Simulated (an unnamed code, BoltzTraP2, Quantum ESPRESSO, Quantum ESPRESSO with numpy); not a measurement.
# Quantum ESPRESSO and the unnamed code on the carriers of CsH (invented, NiAs type), part 3 of 4

Wanted: the same band-edge quantities of CsH (invented, NiAs type) from two programs at one cell.

Quantum ESPRESSO 7.5 and the unnamed code; DFT PBEsol, scalar-relativistic, plane waves, PseudoDojo norm-conserving pseudopotentials.

So far. Step 4 (Effective masses, Quantum ESPRESSO): The refined gap is 2.000 eV, within a few meV of the value on the ground-state mesh. Spin–orbit coupling is left out, and with these heavy atoms it can move the edges and change the masses. Step 5 (Transport from the interpolated bands, Quantum ESPRESSO): The thermal density-of-states mass of electrons, 1.1 mₑ, agrees with 1.0 mₑ from the curvature and the valley count.

## Step 6: Deformation potentials, Quantum ESPRESSO

Levels of different cells share no zero. Differences between bands need none; single edges are taken against the potential at the nuclei and a deep semicore band.

Numbers from this step:

* modulus for uniform scaling (Voigt): 10.5 GPa
* conduction volume potential: 1.72 eV, from the deepest semicore band
* valence volume potential: -0.255 eV, from the deepest semicore band
* longitudinal constants: 17.4, 17.4, 33.3 GPa, along x, y and z of the run's Cartesian frame, ions relaxed
* effective acoustic potentials: 1.75, 0.33 eV, electrons and holes, as the scattering model takes them: the volume part, with a shear part where a uniaxial potential or b and d were obtained; below cubic symmetry the r.m.s. over the strain directions that were run, each counted once
* bulk modulus: 10.1 GPa
* volume deformation potential of the gap: 1.976 eV, dE_gap/dlnV
* pressure coefficient of the gap: -194.7 meV/GPa

Central differences at +-0.01; hydro per unit volume strain; mean over a degenerate set; potential at the nuclei: smooth potential under a Gaussian of 0.2 Å, mean over atoms; neither reference gives absolute potentials. Deformation, by row:

| strain | band | point | kx (Å⁻¹) | ky (Å⁻¹) | kz (Å⁻¹) | dE/d(strain), from the electrostatic potential at the nuclei (eV) | the same from the deepest semicore band (eV) | lowest branch less the mean (eV) | highest branch less the mean (eV) |
| --- | --- | --- | --- | --- | --- | --- | --- | --- | --- |
| hydro | conduction | M | -0.734 | 0.424 | 0 | 1.815 | 1.72 | - | - |
| hydro | conduction | Γ | 0 | 0 | 0 | -0.232 | -0.326 | - | - |
| hydro | valence | M | -0.734 | 0.424 | 0 | -0.161 | -0.255 | - | - |
| xx | conduction | M | -0.734 | 0.424 | 0 | 1.739 | 1.75 | - | - |
| xx | conduction | M | 0 | -0.848 | 0 | 1.474 | 1.484 | - | - |
| xx | conduction | Γ | 0 | 0 | 0 | 1.084 | 1.094 | - | - |
| xx | valence | M | -0.734 | 0.424 | 0 | -0.53 | -0.52 | - | - |
| xx | valence | M | 0 | -0.848 | 0 | 0.139 | 0.149 | - | - |
| zz | conduction | M | -0.734 | 0.424 | 0 | 2.144 | 1.836 | - | - |
| zz | conduction | Γ | 0 | 0 | 0 | -2.859 | -3.166 | - | - |
| zz | valence | M | -0.734 | 0.424 | 0 | 0.138 | -0.169 | - | - |

One per cent more volume, by uniform scaling, moves the gap of 2.00 eV by +20 meV.

## Step 7: Zone-centre phonons and dielectric response, Quantum ESPRESSO

The response to fields and displacements at Γ gives ε∞, the Born charges and the optical modes.

This step: DFT PBEsol, scalar-relativistic, plane waves, PseudoDojo norm-conserving pseudopotentials (Quantum ESPRESSO 7.5).

The input, ph.in:

```
phonons
&inputph
   prefix = 'x'
   outdir = './tmp'
   fildyn = 'g.dyn'
   tr2_ph = 1.0d-16
   epsil = .true.
/
0.000000000 0.000000000 0.000000000
```

The input, scf.in:

```
&control
   calculation = 'scf'
   prefix = 'x'
   outdir = './tmp'
   pseudo_dir = './pseudo'
   tprnfor = .true.
   tstress = .true.
/
&system
   ibrav = 0
   nat = 4
   ntyp = 2
   ecutwfc = 72.0
   occupations = 'fixed'
   nbnd = 12
/
&electrons
   conv_thr = 1.0d-12
   mixing_beta = 0.7
   electron_maxstep = 100
/
ATOMIC_SPECIES
 Cs    132.9055  Cs.upf
 H       1.0080  H.upf
CELL_PARAMETERS angstrom
     4.279858540    0.000000000    0.000000000
    -2.139929270    3.706466221    0.000000000
     0.000000000    0.000000000    7.678451730
ATOMIC_POSITIONS crystal
 Cs     0.000000000   0.000000000   0.000000000
 Cs     0.000000000   0.000000000   0.500000000
 H      0.333333333   0.666666667   0.250000000
 H      0.666666667   0.333333333   0.750000000
K_POINTS automatic
 6 6 4 0 0 0
```

Command:

```bash
OMP_NUM_THREADS=1 mpirun -n 4 ph.x -nk 4 -in ph.in > ph.out
```

Log:

```text
[banner, memory and clock lines left out]
Program PHONON v.7.5

     ./tmp/x.save/

     IMPORTANT: XC functional enforced from input :
     Exchange-correlation= PBESOL
                           (   1   4  10   8   0   0   0)
     Any further DFT definition will be discarded
     Please, verify this is what you really want

     G-vector sticks info

     Reading collected, re-writing distributed wavefunctions in ./tmp/

     Number and degeneracy of irreps per q-point
       N         xq(1)         xq(2)         xq(3)   N irreps
       1   0.000000000   0.000000000   0.000000000       8
        1   2   1   1   1   2   2   2

     Calculation of q =    0.0000000   0.0000000   0.0000000

     phonons

     bravais-lattice index     =            0
     lattice parameter (alat)  =       8.0878  a.u.
     unit-cell volume          =     821.9771 (a.u.)^3
     number of atoms/cell      =            4
     number of atomic types    =            2
     kinetic-energy cut-off    =      72.0000  Ry
     charge density cut-off    =     288.0000  Ry
     convergence threshold     =      1.0E-16
     beta                      =       0.7000
     number of iterations used =            4
     Exchange-correlation= PBESOL
                           (   1   4  10   8   0   0   0)

     celldm(1)=    8.08776  celldm(2)=    0.00000  celldm(3)=    0.00000
     celldm(4)=    0.00000  celldm(5)=    0.00000  celldm(6)=    0.00000

     crystal axes: (cart. coord. in units of alat)
               a(1) = (  1.0000  0.0000  0.0000 )
               a(2) = ( -0.5000  0.8660  0.0000 )
               a(3) = (  0.0000  0.0000  1.7941 )

     reciprocal axes: (cart. coord. in units 2 pi/alat)
               b(1) = (  1.0000  0.5774 -0.0000 )
               b(2) = (  0.0000  1.1547  0.0000 )
               b(3) = (  0.0000 -0.0000  0.5574 )

     Atoms inside the unit cell:

     Cartesian axes

     site n.  atom      mass           positions (alat units)
        1  Cs    132.9055   tau(    1) = (    0.00000    0.00000    0.00000  )
        2  Cs    132.9055   tau(    2) = (    0.00000    0.00000    0.89705  )
        3  H       1.0080   tau(    3) = (   -0.00000    0.57735    0.44852  )
        4  H       1.0080   tau(    4) = (    0.50000    0.28868    1.34557  )

     Computing dynamical matrix for
                    q = (   0.0000000   0.0000000   0.0000000 )

     25 Sym.Ops. (with q -> -q+G )

     G cutoff =  477.1878  (  67783 G-vectors)     FFT grid: ( 45, 45, 80)
     number of k points=    21
                       cart. coord. in units 2pi/alat
        k(    1) = (   0.0000000   0.0000000   0.0000000), wk =   0.0138889
        k(    2) = (   0.0000000   0.0000000   0.1393464), wk =   0.0277778
        k(    3) = (   0.0000000   0.0000000  -0.2786928), wk =   0.0138889
        k(    4) = (   0.0000000   0.1924501   0.0000000), wk =   0.0833333
        k(    5) = (   0.0000000   0.1924501   0.1393464), wk =   0.1666667
        k(    6) = (   0.0000000   0.1924501  -0.2786928), wk =   0.0833333
        k(    7) = (   0.0000000   0.3849002   0.0000000), wk =   0.0833333
        k(    8) = (   0.0000000   0.3849002   0.1393464), wk =   0.1666667
        k(    9) = (   0.0000000   0.3849002  -0.2786928), wk =   0.0833333
        k(   10) = (   0.0000000  -0.5773503   0.0000000), wk =   0.0416667
        k(   11) = (   0.0000000  -0.5773503   0.1393464), wk =   0.0833333
        k(   12) = (   0.0000000  -0.5773503  -0.2786928), wk =   0.0416667
        k(   13) = (   0.1666667   0.2886751   0.0000000), wk =   0.0833333
        k(   14) = (   0.1666667   0.2886751   0.1393464), wk =   0.1666667
        k(   15) = (   0.1666667   0.2886751  -0.2786928), wk =   0.0833333
        k(   16) = (   0.1666667   0.4811252   0.0000000), wk =   0.1666667
        k(   17) = (   0.1666667   0.4811252   0.1393464), wk =   0.3333333
        k(   18) = (   0.1666667   0.4811252  -0.2786928), wk =   0.1666667
        k(   19) = (   0.3333333   0.5773503   0.0000000), wk =   0.0277778
        k(   20) = (   0.3333333   0.5773503   0.1393464), wk =   0.0555556
        k(   21) = (   0.3333333   0.5773503  -0.2786928), wk =   0.0277778

     PseudoPot. # 1 for Cs read from file:
     ./pseudo/Cs.upf
     Pseudo is Norm-conserving + core correction, Zval =  9.0
     Using radial grid of 2384 points,  8 beta functions with:
                l(1) =   0
                l(2) =   0
                l(3) =   1
                l(4) =   1
                l(5) =   2
                l(6) =   2
                l(7) =   3
                l(8) =   3

     PseudoPot. # 2 for H  read from file:
     ./pseudo/H.upf
     Pseudo is Norm-conserving, Zval =  1.0
     Using radial grid of 1180 points,  3 beta functions with:
                l(1) =   0
                l(2) =   0
                l(3) =   1

     Mode symmetry, D_6h(6/mmm) point group:

     Electric field:
     Dielectric constant
     Born effective charges as d Force / d E

     Atomic displacements:
     There are    8 irreducible representations

     Representation     1      1 modes -  To be done

     Representation     2      2 modes -  To be done

     Representation     3      1 modes -  To be done

     Representation     4      1 modes -  To be done

     Representation     5      1 modes -  To be done

     Representation     6      2 modes -  To be done

     Representation     7      2 modes -  To be done

     Representation     8      2 modes -  To be done

     Alpha used in Ewald sum =   2.8000

     Electric Fields Calculation

      thresh= 1.000E-02 alpha_mix =  0.700 |ddv_scf|^2 =  8.593E-08

      thresh= 2.931E-05 alpha_mix =  0.700 |ddv_scf|^2 =  1.012E-08

      thresh= 1.006E-05 alpha_mix =  0.700 |ddv_scf|^2 =  7.623E-10

      thresh= 2.761E-06 alpha_mix =  0.700 |ddv_scf|^2 =  1.372E-11

      thresh= 3.704E-07 alpha_mix =  0.700 |ddv_scf|^2 =  1.354E-13

      thresh= 3.679E-08 alpha_mix =  0.700 |ddv_scf|^2 =  1.482E-14

      thresh= 1.217E-08 alpha_mix =  0.700 |ddv_scf|^2 =  1.042E-15

      thresh= 3.228E-09 alpha_mix =  0.700 |ddv_scf|^2 =  1.046E-17

     End of electric fields calculation

          Dielectric constant in cartesian axis

          (       3.280439365      -0.000000000       0.000000000 )
          (      -0.000000000       3.280439364       0.000000000 )
          (      -0.000000000      -0.000000000       3.394037901 )

          Effective charges (d Force / dE) in cartesian axis without acoustic sum rule applied (asr)

           atom    1  Cs    Mean Z*:        1.12951
      Ex  (        1.11401       -0.00000       -0.00000 )
      Ey  (       -0.00000        1.11401       -0.00000 )
      Ez  (       -0.00000        0.00000        1.16052 )
[...]
Ey  (        0.00000       -1.11580        0.00000 )
      Ez  (        0.00000        0.00000       -1.16082 )
           atom    4  H     Mean Z*:       -1.13081
      Ex  (       -1.11580        0.00000        0.00000 )
      Ey  (       -0.00000       -1.11580        0.00000 )
      Ez  (        0.00000       -0.00000       -1.16082 )

          Effective charges Sum: Mean:       -0.00258
             -0.00357       -0.00000       -0.00000
             -0.00000       -0.00357        0.00000
             -0.00000        0.00000       -0.00061

          Effective charges (d Force / dE) in cartesian axis with asr applied:
           atom    1  Cs    Mean Z*:        1.13016
      E*x (        1.11490       -0.00000       -0.00000 )
      E*y (       -0.00000        1.11490       -0.00000 )
      E*z (       -0.00000       -0.00000        1.16067 )
           atom    2  Cs    Mean Z*:        1.13016
      E*x (        1.11490       -0.00000       -0.00000 )
      E*y (       -0.00000        1.11490        0.00000 )
      E*z (       -0.00000        0.00000        1.16067 )
           atom    3  H     Mean Z*:       -1.13016
      E*x (       -1.11490        0.00000        0.00000 )
      E*y (        0.00000       -1.11490       -0.00000 )
      E*z (        0.00000       -0.00000       -1.16067 )
           atom    4  H     Mean Z*:       -1.13016
      E*x (       -1.11490        0.00000        0.00000 )
      E*y (        0.00000       -1.11490       -0.00000 )
      E*z (        0.00000       -0.00000       -1.16067 )

     Representation #   1 mode #   1

     Self-consistent Calculation

      thresh= 1.000E-02 alpha_mix =  0.700 |ddv_scf|^2 =  2.284E-07

      thresh= 4.780E-05 alpha_mix =  0.700 |ddv_scf|^2 =  9.733E-08

      thresh= 3.120E-05 alpha_mix =  0.700 |ddv_scf|^2 =  5.742E-11

      thresh= 7.577E-07 alpha_mix =  0.700 |ddv_scf|^2 =  6.625E-12

      thresh= 2.574E-07 alpha_mix =  0.700 |ddv_scf|^2 =  1.186E-14

      thresh= 1.089E-08 alpha_mix =  0.700 |ddv_scf|^2 =  8.597E-16

      thresh= 2.932E-09 alpha_mix =  0.700 |ddv_scf|^2 =  2.861E-18

     End of self-consistent calculation

     Convergence has been achieved

     Representation #   2 modes #   2   3

     Self-consistent Calculation

      thresh= 1.000E-02 alpha_mix =  0.700 |ddv_scf|^2 =  1.866E-09

[...]
End of self-consistent calculation

     Convergence has been achieved

     Representation #   3 mode #   4

     Self-consistent Calculation

[...]
End of self-consistent calculation

     Convergence has been achieved

     Representation #   4 mode #   5

     Self-consistent Calculation

[...]
End of self-consistent calculation

     Convergence has been achieved

     Representation #   5 mode #   6

     Self-consistent Calculation

[...]
End of self-consistent calculation

     Convergence has been achieved

     Representation #   6 modes #   7   8

     Self-consistent Calculation

[...]
End of self-consistent calculation

     Convergence has been achieved

     Representation #   7 modes #   9  10

     Self-consistent Calculation

[...]
thresh= 8.264E-08 alpha_mix =  0.700 |ddv_scf|^2 =  8.782E-15

      thresh= 9.371E-09 alpha_mix =  0.700 |ddv_scf|^2 =  9.312E-17

     End of self-consistent calculation

     Convergence has been achieved

     Representation #   8 modes #  11  12

     Self-consistent Calculation

      thresh= 1.000E-02 alpha_mix =  0.700 |ddv_scf|^2 =  5.684E-08

      thresh= 2.384E-05 alpha_mix =  0.700 |ddv_scf|^2 =  4.103E-09

      thresh= 6.405E-06 alpha_mix =  0.700 |ddv_scf|^2 =  8.724E-11

      thresh= 9.340E-07 alpha_mix =  0.700 |ddv_scf|^2 =  5.981E-13

      thresh= 7.734E-08 alpha_mix =  0.700 |ddv_scf|^2 =  1.240E-15

      thresh= 3.522E-09 alpha_mix =  0.700 |ddv_scf|^2 =  7.054E-17

     End of self-consistent calculation

     Convergence has been achieved

     Number of q in the star =    1
     List of q in the star:
          1   0.000000000   0.000000000   0.000000000

          Dielectric constant in cartesian axis

          (       3.280439365      -0.000000000       0.000000000 )
          (      -0.000000000       3.280439364       0.000000000 )
          (      -0.000000000      -0.000000000       3.394037901 )

          Effective charges (d Force / dE) in cartesian axis without acoustic sum rule applied (asr)

           atom    1  Cs    Mean Z*:        1.12951
      Ex  (        1.11401       -0.00000       -0.00000 )
      Ey  (       -0.00000        1.11401       -0.00000 )
      Ez  (       -0.00000        0.00000        1.16052 )
           atom    2  Cs    Mean Z*:        1.12951
      Ex  (        1.11401       -0.00000       -0.00000 )
      Ey  (       -0.00000        1.11401        0.00000 )
      Ez  (       -0.00000        0.00000        1.16052 )
           atom    3  H     Mean Z*:       -1.13081
      Ex  (       -1.11580       -0.00000        0.00000 )
      Ey  (        0.00000       -1.11580        0.00000 )
      Ez  (        0.00000        0.00000       -1.16082 )
           atom    4  H     Mean Z*:       -1.13081
      Ex  (       -1.11580        0.00000        0.00000 )
      Ey  (       -0.00000       -1.11580        0.00000 )
      Ez  (        0.00000       -0.00000       -1.16082 )

          Effective charges Sum: Mean:       -0.00258
             -0.00357       -0.00000       -0.00000
             -0.00000       -0.00357        0.00000
             -0.00000        0.00000       -0.00061

          Effective charges (d Force / dE) in cartesian axis with asr applied:
           atom    1  Cs    Mean Z*:        1.13016
      E*x (        1.11490       -0.00000       -0.00000 )
      E*y (       -0.00000        1.11490       -0.00000 )
      E*z (       -0.00000       -0.00000        1.16067 )
           atom    2  Cs    Mean Z*:        1.13016
      E*x (        1.11490       -0.00000       -0.00000 )
      E*y (       -0.00000        1.11490        0.00000 )
      E*z (       -0.00000        0.00000        1.16067 )
           atom    3  H     Mean Z*:       -1.13016
      E*x (       -1.11490        0.00000        0.00000 )
      E*y (        0.00000       -1.11490       -0.00000 )
      E*z (        0.00000       -0.00000       -1.16067 )
           atom    4  H     Mean Z*:       -1.13016
      E*x (       -1.11490        0.00000        0.00000 )
      E*y (        0.00000       -1.11490       -0.00000 )
      E*z (        0.00000       -0.00000       -1.16067 )

     Diagonalizing the dynamical matrix

     q = (    0.000000000   0.000000000   0.000000000 )

 **************************************************************************
     freq (    1) =      -0.171299 [THz] =      -5.713923 [cm-1]
     freq (    2) =      -0.171299 [THz] =      -5.713923 [cm-1]
     freq (    3) =      -0.117754 [THz] =      -3.927848 [cm-1]
     freq (    4) =       0.824884 [THz] =      27.515152 [cm-1]
     freq (    5) =       0.824884 [THz] =      27.515152 [cm-1]
     freq (    6) =       2.435305 [THz] =      81.233045 [cm-1]
     freq (    7) =      11.272162 [THz] =     375.998846 [cm-1]
     freq (    8) =      11.272162 [THz] =     375.998846 [cm-1]
     freq (    9) =      12.649916 [THz] =     421.955777 [cm-1]
     freq (   10) =      14.181112 [THz] =     473.030972 [cm-1]
     freq (   11) =      14.181112 [THz] =     473.030972 [cm-1]
     freq (   12) =      21.449681 [THz] =     715.484333 [cm-1]
 **************************************************************************

     Mode symmetry, D_6h(6/mmm) point group:

     freq (   1-   2) =         -5.7  [cm-1]   --> E_1u            I
     freq (   3-   3) =         -3.9  [cm-1]   --> A_2u            I
     freq (   4-   5) =         27.5  [cm-1]   --> E_2u
     freq (   6-   6) =         81.2  [cm-1]   --> B_2u
     freq (   7-   8) =        376.0  [cm-1]   --> E_1u            I
     freq (   9-   9) =        422.0  [cm-1]   --> A_2u            I
     freq (  10-  11) =        473.0  [cm-1]   --> E_2g            R
     freq (  12-  12) =        715.5  [cm-1]   --> B_1g
```

ε∞:

```
3.28 0.00 0.00
0.00 3.28 0.00
0.00 0.00 3.39
```

Born charge (rows field, columns displacement), before the sum rule (e), principal values of the symmetric part by kind of site:

```
atom  atoms with these values    low  middle   high   mean
 Cs1                        2   1.11    1.11   1.16   1.13
  H3                        2  -1.16   -1.12  -1.12  -1.13
```

In full for H3:

```
-1.12  0.00  0.00
 0.00 -1.12  0.00
 0.00  0.00 -1.16
```

Normalised displacements of the dynamical-matrix file; no sum rule. The modes at Γ (shares of kinetic energy by element, %) (negative means imaginary):

```csv
mode,frequency (cm⁻¹),symmetry,Cs %,H %
1,-5.7,E_1u I,99,1
2,-5.7,E_1u I,99,1
3,-3.9,A_2u I,99,1
4,27.5,E_2u,100,0
5,27.5,E_2u,100,0
6,81.2,B_2u,100,0
7,376.0,E_1u I,1,99
8,376.0,E_1u I,1,99
9,422.0,A_2u I,1,99
10,473.0,E_2g R,0,100
11,473.0,E_2g R,0,100
12,715.5,B_1g,0,100
```

Displacements in mode 4 (27.5 cm⁻¹), the largest set to 1:
```
Cs1  0.00 -1.00  0.00
Cs2  0.00  1.00  0.00
H3   0.00  0.00  0.00
H4   0.00  0.00  0.00
```

Displacements in mode 6 (81.2 cm⁻¹), the largest set to 1:
```
Cs1  0.00  0.00 -1.00
Cs2  0.00  0.00  1.00
H3   0.00  0.00  0.00
H4   0.00  0.00  0.00
```

The principal values of the ε∞ are 3.28, 3.28 and 3.39. Mean Born charge (rows field, columns displacement), before the sum rule: Cs1 1.13, H3 -1.13 e.

[end of part 3 of 4]

[Launcher and loader lines and one remark on files are left out of these logs.]

[Logs are printed without paths, hosts, clocks, repeated set-up lines and the standing remarks that a program may print on its own settings, such as how far it seeks lower states.]

[Hosts, paths, dates, database ids (printed as entryN), source tags and the programs' standing remarks are cut or masked in the printed files.]
